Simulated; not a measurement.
# Honeycomb PbTe monolayer in a perpendicular field, part 2 of 2

What dipole does a perpendicular field induce in the honeycomb PbTe monolayer, and does the gap follow? A positive field points along +c.

Plane-wave DFT, PBE-D3(BJ), built-in PAW.

So far. Step 2 (Relaxation): The lattice constant a goes from 4.290 to 4.250 Å.

### Step 3. Single point, field 0

A sawtooth potential applies the field, turning back in the middle of the vacuum. With the dipole correction the typed value is the field outside the slab. The induced dipole is small, so the SCF threshold is tight.

The cell differs from the one that the last finished run ended in (c 34.400 → 19.721 Å).

The input, input.yaml:

```yaml
crystal:
  lattice:
    - [4.2502572692, 0.0, 0.0]
    - [-2.1251286346, 3.6808307677, 0.0]
    - [0.0, 0.0, 19.720598153]
  atoms:
    - { symbol: Te, position: [0.6666666667, 0.3333333333, 0.4563756094] }
    - { symbol: Pb, position: [0.3333333333, 0.6666666667, 0.5436243906] }
kpoints:
  mp_grid: { grid: [12, 12, 1] }
  band_path:
    path: [[0, 0, 0], [0.5, 0, 0], [0.33333333, 0.33333333, 0], [0, 0, 0]]
    npoints: 16
hamiltonian:
  xc: pbe
  dispersion: d3bj
scf:
  occupations: { method: fermi_dirac, width: 0.02585 }
  convergence: { dr2_threshold: 1.0e-10 }
efield:
  axis: 3
  dipole_correction: true
  ramp_position: 0.97
  ramp_width: 0.06
  amplitude: 0
output:
  dos: { projected: true, e_range: [-6, 5] }
  write_potential: true
  write_density: true
  volumetric_format: npy
  elf: true
```

On the command line:

```console
$ dft run input.yaml --threads 2 --pin off --max-ram 3072MiB --backend cpu --events-out ev --progress --plain --runs-dir out
```

Numbers of over 12 decimals in the logs are rounded to 6 here.

Log:

```text
[...]
Crystal: 2 atoms, lattice volume = 308.518 Å³
Basis set: ecut = 420 eV, 5999 PW (Γ)
Bands: 19, of which v1, the nominal top of the filled ones, is band 15 counted from 1 (14 counted from 0)
Symmetry: 6 space group operations
[...]
k-points: 19 of 144 (time reversal used)
[...]
SCF iter   1: F=—  HF=-18887.189247 eV  |F-HF|=—  |Δ(HF+E_count)|=         —  Δρ=9.00e-4  dr2=5.92e-3  ethr=1.77e-3  p=0.108 e·Å  D=6.33e-2 V/Å  ΔV_dip=-1.25 eV  dr2_dipole=1.76e-4  V_vac-E_F(+/−)=3.39/4.64 eV  ⟨swp⟩=9.3  Hψ=2397  notcnv=0
efield: sawtooth ramp at fractional position 0.9700 (set: `efield.ramp_position`, or a place that a band, a saddle search or an elastic batch's reference lends), width 0.0600; the density the first Hamiltonian is built on has a dipole p = 0.108 e·Å; the dipole correction subtracts the counter field D = 6.33e-2 V/Å, which shifts the + side's vacuum level by -1.25 eV against the − side's; the planar-averaged density in the ramp window peaks in size at 2.7e-6 e/Å³
[...]
SCF iter   2: F=—  HF=-18887.190790 eV  |F-HF|=—  |Δ(HF+E_count)|=   1.54e-3  Δρ=6.09e-4  dr2=8.37e-3  ethr=1.97e-5  p=0.100 e·Å  D=5.84e-2 V/Å  ΔV_dip=-1.15 eV  dr2_dipole=2.07e-3  V_vac-E_F(+/−)=3.43/4.58 eV  ⟨swp⟩=3.5  Hψ=897  notcnv=0
[...]
SCF iter   9: F=-18887.190796 eV  HF=-18887.190796 eV  |F-HF|=5.46e-11  |Δ(HF+E_count)|=  2.18e-10  Δρ=1.42e-7  dr2=9.55e-11  ethr=1.00e-12  p=0.112 e·Å  D=6.56e-2 V/Å  ΔV_dip=-1.29 eV  dr2_dipole=3.68e-12  V_vac-E_F(+/−)=3.38/4.67 eV  ⟨swp⟩=2.9  Hψ=1315  notcnv=0
SCF 1 converged in 9 iterations: F = -18887.190796 eV  dr2 = 9.55e-11
[...]
NSCF: frozen V_eff on 49 k-points
efield: sawtooth ramp at fractional position 0.9700 (kept from the solve that this one continues, or follows in the run), width 0.0600; the density the first Hamiltonian is built on has a dipole p = 0.112 e·Å; the dipole correction subtracts the counter field D = 6.56e-2 V/Å, which shifts the + side's vacuum level by -1.29 eV against the − side's; the planar-averaged density in the ramp window peaks in size at 2.3e-6 e/Å³
WARN: The output density's exchange-correlation potential varies sharply where the density is thin. Do not read a vacuum level from v_tot or v_xc, or from such a field of the output density. On a cell that repeats whose density bears no net charge and no dipole along the vacuum's axis use v_es (v_loc + v_h of the components); under efield.dipole_correction with no amplitude use v_es + v_field, which holds any externa [...]
SCF converged after 9 iterations
Free energy (F): -18887.190796 eV
[...]
Internal energy: -18887.190796 eV  (E = F + TS)
E sigma→0 (E₀):  -18887.190796 eV
Fermi energy:    -1.133543 eV
Dipole field:    D = 0.065575 V/Å  (p = 0.111804 e·Å, saw-weighted, corrected)
Work function:   Φ+ = 3.3759 eV   Φ− = 4.6690 eV
Levels:          The Fermi level and band energies are counted from a zero that moves with the ramp; work functions are not
[...]
--- Band table (eV; the first three rows and the last of 19) ---
  k-point 0: bands = [... 11 lower, -8.6650, -2.4752, -1.9663, -1.9663, -0.3088, 1.7528, 1.7528, 2.0673]
  k-point 1: bands = [... 11 lower, -8.6708, -2.5994, -2.3040, -2.0695, 0.0131, 1.5204, 1.8309, 2.1695]
  k-point 2: bands = [... 11 lower, -8.7063, -3.3205, -2.3658, -2.3220, 0.0911, 1.4672, 1.9828, 2.4505]
  k-point 18: bands = [... 11 lower, -9.5738, -4.7133, -3.6777, -3.2782, 0.0069, 1.5246, 1.9926, 4.7337]
```

Run time: 6.4 s. Hardware: 2 threads of Intel Xeon 6975P-C (Granite Rapids), shared host; peak memory 0.66 GiB; 12 s of CPU time.

In the SCF lines HF is the Harris–Foulkes energy and dr2 the Hartree energy of the density residual, in eV; the loop may stop once dr2 is under the threshold and the program's other checks hold. Hψ counts applications of the Hamiltonian.

Numbers from this step:

```
gap on the k-mesh                  : 1.657 eV
dipole along the normal            : 0.1118 e·Å
gap along the path                 : 1.657 eV
smallest direct gap along the path : 1.657 eV
step between the vacuum levels     : -1.293 eV
ionisation energy, upper face      : 4.209 eV
electron affinity, upper face      : 2.551 eV
ionisation energy, lower face      : 5.502 eV
gap, the smaller of path and mesh  : 1.657 eV
```

Running mean over a fixed 2.8 Å (it still follows the layers) of the planar mean; the ramp of the sawtooth is left out. Table of electron's electrostatic potential energy less the Fermi level by z:

z (Å), electron's electrostatic potential energy less the Fermi level (eV) and a bar from the least value:
```
      3.0       4.67 ##############################
      3.5       4.67 ##############################
      4.0       4.67 ##############################
      4.5       4.67 ##############################
      5.0       4.66 ##############################
      5.5       4.65 ##############################
      6.0       4.60 ##############################
      6.5       4.40 #############################
      7.0       3.67 ###########################
      7.5       2.80 ########################
      8.0       2.02 #####################
      8.5       0.62 ################
      9.0      -1.18 ##########
      9.5      -2.95 ####
     10.0      -3.91 #
     10.5      -4.16 
     11.0      -3.51 ##
     11.5      -2.16 #######
     12.0      -0.35 #############
     12.5       1.52 ###################
     13.0       2.82 ########################
     13.5       3.21 #########################
     14.0       3.33 #########################
     14.5       3.36 ##########################
     15.0       3.37 ##########################
     15.5       3.37 ##########################
     16.0       3.38 ##########################
     16.5       3.38 ##########################
```

The density of states has structure finer than the step of the table below, so its rows give means over 0.25 eV, whole bins alone (the curve runs from -6 to 2.82 eV). Peaks (eV: height): -3.380: 12.6, -2.640: 4.13, -2.000: 6.93, -1.950: 6.42, -1.230: 4.79, 1.280: 6.57, 2.550: 5.88.

Density of states against energy, zero at the Fermi level of the run, which the smearing sets inside the gap; means over each step:

energy (eV), density of states (states/eV a cell) and a bar:
```
    -3.75        0.0 
    -3.50        1.7 ###########
    -3.25        3.4 ######################
    -3.00        1.3 ########
    -2.75        2.0 #############
    -2.50        1.9 ############
    -2.25        1.6 ###########
    -2.00        3.9 #########################
    -1.75        2.7 ##################
    -1.50        2.5 #################
    -1.25        3.0 ####################
    -1.00        0.7 ####
    -0.75        0.0 
    -0.50        0.0 
    -0.25        0.0 
     0.00        0.0 
     0.25        0.0 
     0.50        0.0 
     0.75        0.0 
     1.00        1.5 ##########
     1.25        4.6 ##############################
     1.50        1.7 ###########
     1.75        0.0 
     2.00        0.0 
     2.25        1.5 ##########
     2.50        4.4 #############################
```

Projected DOS per atom over height of the atomic layer and energy from the Fermi level. Layers: Te Pb from below.

Ten even steps from '0' (0.00 states/eV) to '9' (2.43 states/eV), each cell a mean:
```
49
13
00
57
24
00
00
00
00
20
73
84
52
52
31
63
00
00
00
00
00
00
```
Columns: height of the atomic layer (Å) from 9 to 10.7; rows upwards: energy from the Fermi level (eV) from -5.96 to 2.77.

Electronic bands along the path, in eV, zero at the Fermi level of the run, which the smearing sets inside the gap:

```tsv
point	band 12	band 13	band 14	band 15	band 16	band 17	band 18	band 19
Γ	-7.53	-1.34	-0.83	-0.83	0.82	2.89	2.89	3.20
halfway	-7.69	-2.86	-1.48	-1.31	0.95	2.75	3.21	3.91
M	-8.32	-3.38	-2.06	-1.97	1.19	2.10	3.16	4.65
halfway	-8.36	-3.39	-2.53	-2.01	1.44	2.60	2.65	5.08
K	-8.44	-3.58	-2.54	-2.14	1.14	2.66	3.13	5.87
halfway	-7.77	-2.88	-2.19	-1.27	1.40	2.58	3.01	4.13
Γ	-7.53	-1.34	-0.83	-0.83	0.82	2.89	2.89	3.20
```

The electronic bands as a text plot (rows in eV, shown from -8.4 to 3.2 only):

```
    3.0 |++++++++++++   ++++++++++  +++++++++++++++++++++++++++++
    2.5 |   +++++    +++++       ++++++++++++++++++++++++++++++
    2.0 |                 +++++++
    1.5 |    ++                +++++++       ++++++++++++++++
    1.0 |++++  ++++++++++++++++       +++++++                ++++
    0.5 |
    0.0 |
   -0.4 |
   -0.9 |*******                                          *******
   -1.4 |***************                        *****************
   -1.9 |    ***     *******************  ******      *   **
   -2.4 |       *              *************       *** ***
   -2.9 |        ****                       ***********
   -3.3 |            ***************************
   -3.8 |
   -4.3 |
   -4.8 |
   -5.3 |
   -5.8 |
   -6.3 |
   -6.7 |
   -7.2 |
   -7.7 |***************                           **************
   -8.2 |               ***************************
         Γ                   M           K                      Γ
```

Electrostatic potential energy in the ca plane at fractional y = 0.333, with atoms of Te within 0.2 Å of it. With pseudopotentials it is smooth inside the atoms' cores, unlike the true potential.

Values in units of 1e0 eV, 6 rows by 16 columns, each cell a mean:
```
  3.0   3.1   3.2   3.2   3.3   2.7  -4.6 -10.0  -2.4   0.6   1.8   2.4   2.5   2.6   2.7   2.7
  3.0   3.1   3.2   3.2   3.3   2.1  -7.6   0.8  -6.8   1.8   2.1   2.4   2.5   2.6   2.7   2.7
  3.0   3.1   3.2   3.2   3.3   2.2  -8.1  -3.1  -6.0   1.6   2.1   2.4   2.5   2.6   2.7   2.7
  3.0   3.1   3.2   3.2   3.3   2.9  -1.9  -7.1  -1.6  -0.2   1.7   2.4   2.5   2.6   2.7   2.7
  3.0   3.1   3.2   3.2   3.3   3.2   2.5   1.2  -2.9  -3.5   1.2   2.3   2.5   2.6   2.7   2.7
  3.0   3.1   3.2   3.2   3.3   3.1   2.1   0.5  -2.3  -2.7   1.3   2.3   2.5   2.6   2.7   2.7
```
Columns run along c (16.0 Å, from fractional 0.09 to 0.91 of the cell; values clipped at the 3rd and 97th percentile), rows up along a (4.3 Å). Atoms in or near the plane, at fractional coordinates: Te at (0.46, 0.67).

Valence density in the ca plane at fractional y = 0.333, with atoms of Te within 0.2 Å of it. It is the smooth field of the valence electrons, not physical close to the nuclei.

Values in units of 1e0 e/Å³, 6 rows by 16 columns, each cell a mean:
```
0.0 0.0 0.0 0.0 0.0 0.0 0.3 0.8 0.2 0.1 0.0 0.0 0.0 0.0 0.0 0.0
0.0 0.0 0.0 0.0 0.0 0.1 1.9 8.5 0.5 0.0 0.0 0.0 0.0 0.0 0.0 0.0
0.0 0.0 0.0 0.0 0.0 0.1 1.3 5.8 0.4 0.0 0.0 0.0 0.0 0.0 0.0 0.0
0.0 0.0 0.0 0.0 0.0 0.0 0.2 0.4 0.2 0.1 0.0 0.0 0.0 0.0 0.0 0.0
0.0 0.0 0.0 0.0 0.0 0.0 0.0 0.1 0.2 0.2 0.0 0.0 0.0 0.0 0.0 0.0
0.0 0.0 0.0 0.0 0.0 0.0 0.1 0.1 0.2 0.2 0.0 0.0 0.0 0.0 0.0 0.0
```
Columns run along c (16.0 Å, from fractional 0.09 to 0.91 of the cell), rows up along a (4.3 Å). Atoms in or near the plane, at fractional coordinates: Te at (0.46, 0.67).

ELF in the ca plane at fractional y = 0.333, with atoms of Te within 0.2 Å of it. It is the smooth field of the valence electrons, not physical close to the nuclei.

Ten even steps from '0' (0.00) to '9' (0.80), each cell a mean:
```
00000000000001368887777532222100000000000000
00000000000013689875457742100000000000000000
00000000000024799841025652100000000000000000
00000000000024799730015653100000000000000000
00000000000024799851135752100000000000000000
00000000000013589976567742110000000000000000
00000000000001357887777533332110000000000000
00000000000000012455654334555421000000000000
00000000000000000011122344566532000000000000
00000000000000000011222344566531000000000000
00000000000000023566664334454321000000000000
```
Columns run along c (16.0 Å, from fractional 0.09 to 0.91 of the cell), rows up along a (4.3 Å). Atoms in or near the plane, at fractional coordinates: Te at (0.46, 0.67).

The gap is 1.66 eV, with the valence edge 4.21 eV and the conduction edge 2.55 eV under the upper vacuum level. Spin-orbit coupling, left out in this run, matters for the bands of elements this heavy.

### Step 4. Single point, field 0.1 V/Å

Edit input.yaml of step 3 so:

```diff
@@ -24,5 +24,4 @@
   ramp_width: 0.06
-  amplitude: 0
+  amplitude: 0.1
 output:
-  dos: { projected: true, e_range: [-6, 5] }
   write_potential: true
@@ -30,2 +29 @@
   volumetric_format: npy
-  elf: true
```

Log:

```text
[...]
Crystal: 2 atoms, lattice volume = 308.518 Å³
Basis set: ecut = 420 eV, 5999 PW (Γ)
Bands: 19, of which v1, the nominal top of the filled ones, is band 15 counted from 1 (14 counted from 0)
Symmetry: 6 space group operations
[...]
k-points: 19 of 144 (time reversal used)
[...]
--- Band table (eV; the first three rows and the last of 19) ---
  k-point 0: bands = [... 11 lower, -8.6552, -2.4709, -1.9591, -1.9591, -0.2758, 1.7629, 1.7629, 2.3399]
  k-point 1: bands = [... 11 lower, -8.6610, -2.5993, -2.2905, -2.0623, 0.0475, 1.5281, 1.8412, 2.4423]
  k-point 2: bands = [... 11 lower, -8.6965, -3.3159, -2.3564, -2.3148, 0.1201, 1.4917, 1.9934, 2.7140]
  k-point 18: bands = [... 11 lower, -9.5641, -4.7059, -3.6749, -3.2675, 0.0196, 1.5419, 2.0179, 4.8155]
[key lines of the parts left out:]
SCF converged after 11 iterations
Free energy (F): -18887.203940 eV
Fermi energy:    -1.116490 eV
Dipole field:    D = 0.088594 V/Å  (p = 0.151052 e·Å, saw-weighted, corrected)
```

It took 6.7 s on 2 threads; peak memory 0.63 GiB.

The dipole is 0.151 e·Å, 0.0392 e·Å from its value without field, and the gap 1.683 eV.

### Step 5. Single point, field -0.1 V/Å

Edit input.yaml of step 4 so:

```diff
@@ -24,3 +24,3 @@
   ramp_width: 0.06
-  amplitude: 0.1
+  amplitude: -0.1
 output:
```

Log:

```text
[...]
Crystal: 2 atoms, lattice volume = 308.518 Å³
Basis set: ecut = 420 eV, 5999 PW (Γ)
Bands: 19, of which v1, the nominal top of the filled ones, is band 15 counted from 1 (14 counted from 0)
Symmetry: 6 space group operations
[...]
k-points: 19 of 144 (time reversal used)
[...]
--- Band table (eV; the first three rows and the last of 19) ---
  k-point 0: bands = [... 11 lower, -8.6767, -2.4820, -1.9754, -1.9754, -0.3455, 1.7408, 1.7408, 1.7582]
  k-point 1: bands = [... 11 lower, -8.6824, -2.6016, -2.3198, -2.0786, -0.0255, 1.5076, 1.8188, 1.8623]
  k-point 2: bands = [... 11 lower, -8.7179, -3.3272, -2.3773, -2.3311, 0.0582, 1.4299, 1.9704, 2.1550]
  k-point 18: bands = [... 11 lower, -9.5853, -4.7226, -3.6824, -3.2908, -0.0077, 1.5048, 1.9646, 4.6234]
[key lines of the parts left out:]
SCF converged after 11 iterations
Free energy (F): -18887.181585 eV
Fermi energy:    -1.154166 eV
Dipole field:    D = 0.042451 V/Å  (p = 0.072378 e·Å, saw-weighted, corrected)
```

The job ended after 6.4 s (2 threads; peak memory 0.62 GiB).

The dipole is 0.0724 e·Å, -0.0394 e·Å from its value without field, and the gap 1.630 eV.

### Step 6. Response, atoms held

This step: plane-wave DFT, PBE-D3(BJ), built-in PAW; response to a field along the normal, atoms held.

The dipoles give the slope, and the difference of two potentials shows where the field is screened.

This step gave:

* equivalent conductor thickness p/(ε₀AE): 4.550 Å
* distance between the outer atoms: 1.721 Å

Table of dipole of the cell by applied field:

```tsv
applied field (V/Å)	dipole of the cell (e·Å)
-0.1000	0.0724
0.0000	0.112
0.1000	0.151
```

Local field over the applied field, running mean. From the potentials at -0.1 and 0.1 V/Å; running mean over 2.5 Å. Local field over applied field against z:

```tsv
z (Å)	local field over applied field
4.5	0.997
5.0	0.992
5.5	0.979
6.0	0.947
6.5	0.876
7.0	0.753
7.5	0.589
8.0	0.409
8.5	0.235
9.0	0.0983
9.5	0.0219
10.0	0.00536
10.5	0.0359
11.0	0.125
11.5	0.267
12.0	0.435
12.5	0.605
13.0	0.761
13.5	0.875
14.0	0.941
14.5	0.973
15.0	0.989
15.5	0.995
```

Electrons, planar mean, per unit field. Induced electron density against z:

```tsv
z (Å)	induced electron density (e/Å³ per V/Å)
4.5	1.2e-5
5.0	3.5e-5
5.5	9.8e-5
6.0	2.6e-4
6.5	6.6e-4
7.0	0.00150
7.5	0.00278
8.0	0.00311
8.5	0.00165
9.0	0.00108
9.5	3.5e-4
10.0	-1.0e-4
10.5	-7.2e-4
11.0	-9.4e-4
11.5	-0.00183
12.0	-0.00309
12.5	-0.00238
13.0	-0.00134
13.5	-6.6e-4
14.0	-3.1e-4
14.5	-1.3e-4
15.0	-5.7e-5
15.5	-2.3e-5
```

The smaller of the gaps on the path and on the k-mesh, counted as 0 under 0.03 eV. Gap against applied field:

```tsv
applied field (V/Å)	gap (eV)
-0.1000	1.63
0.0000	1.66
0.1000	1.68
```

By hand: between -0.1 and 0.1 V/Å the dipole changes by 0.07867 e·Å, a slope of 0.3934 e·Å²/V. A perfect conductor of thickness t has p = ε₀AEt, so t = 180.95 × 0.3934 / 15.644 = 4.55 Å (e/ε₀ = 180.95 V·Å, A in Å²).

The induced dipole is that of a conductor 4.55 Å thick.

### Step 7. Outcome

| Quantity | Value |
| --- | --- |
| gap without field | 1.66 eV |
| ionisation energy, upper face | 4.21 eV |
| electron affinity, upper face | 2.55 eV |
| step between the vacuum levels | -1.29 eV |
| equivalent conductor thickness, atoms held | 4.55 Å |

The induced dipole equals that of a perfect conductor 4.55 Å thick, while the outer atoms lie 1.72 Å apart; an out-of-plane ε follows only once a thickness t is chosen, by 1 − 1/ε = 4.55 Å / t. The two faces differ: the vacuum level above lies 1.29 eV lower than the one below. The gap goes from 1.66 eV to 1.63 eV at -0.1 V/Å. Semilocal functionals give gaps that are too small, and excitons are not included. Spin-orbit coupling is left out, which matters for the bands of elements this heavy.

[Logs are printed without paths, hosts, clocks, repeated set-up lines and the standing remarks that a program may print on its own settings, such as how far it seeks lower states.]

[Hosts, paths, dates, database ids (printed as entryN), source tags and the programs' standing remarks are cut or masked in the printed files.]

[Maps of the electrostatic potential energy from the program leave out the sawtooth potential of an applied field or a dipole correction, so their vacuum need not be flat; planar profiles and work functions include it.]

[The density of states shown here was stored with 400 of the rows of the run's finer table, so its peaks can read low, often by over a quarter, or be missed, and its means over a window can be off by a tenth or more.]
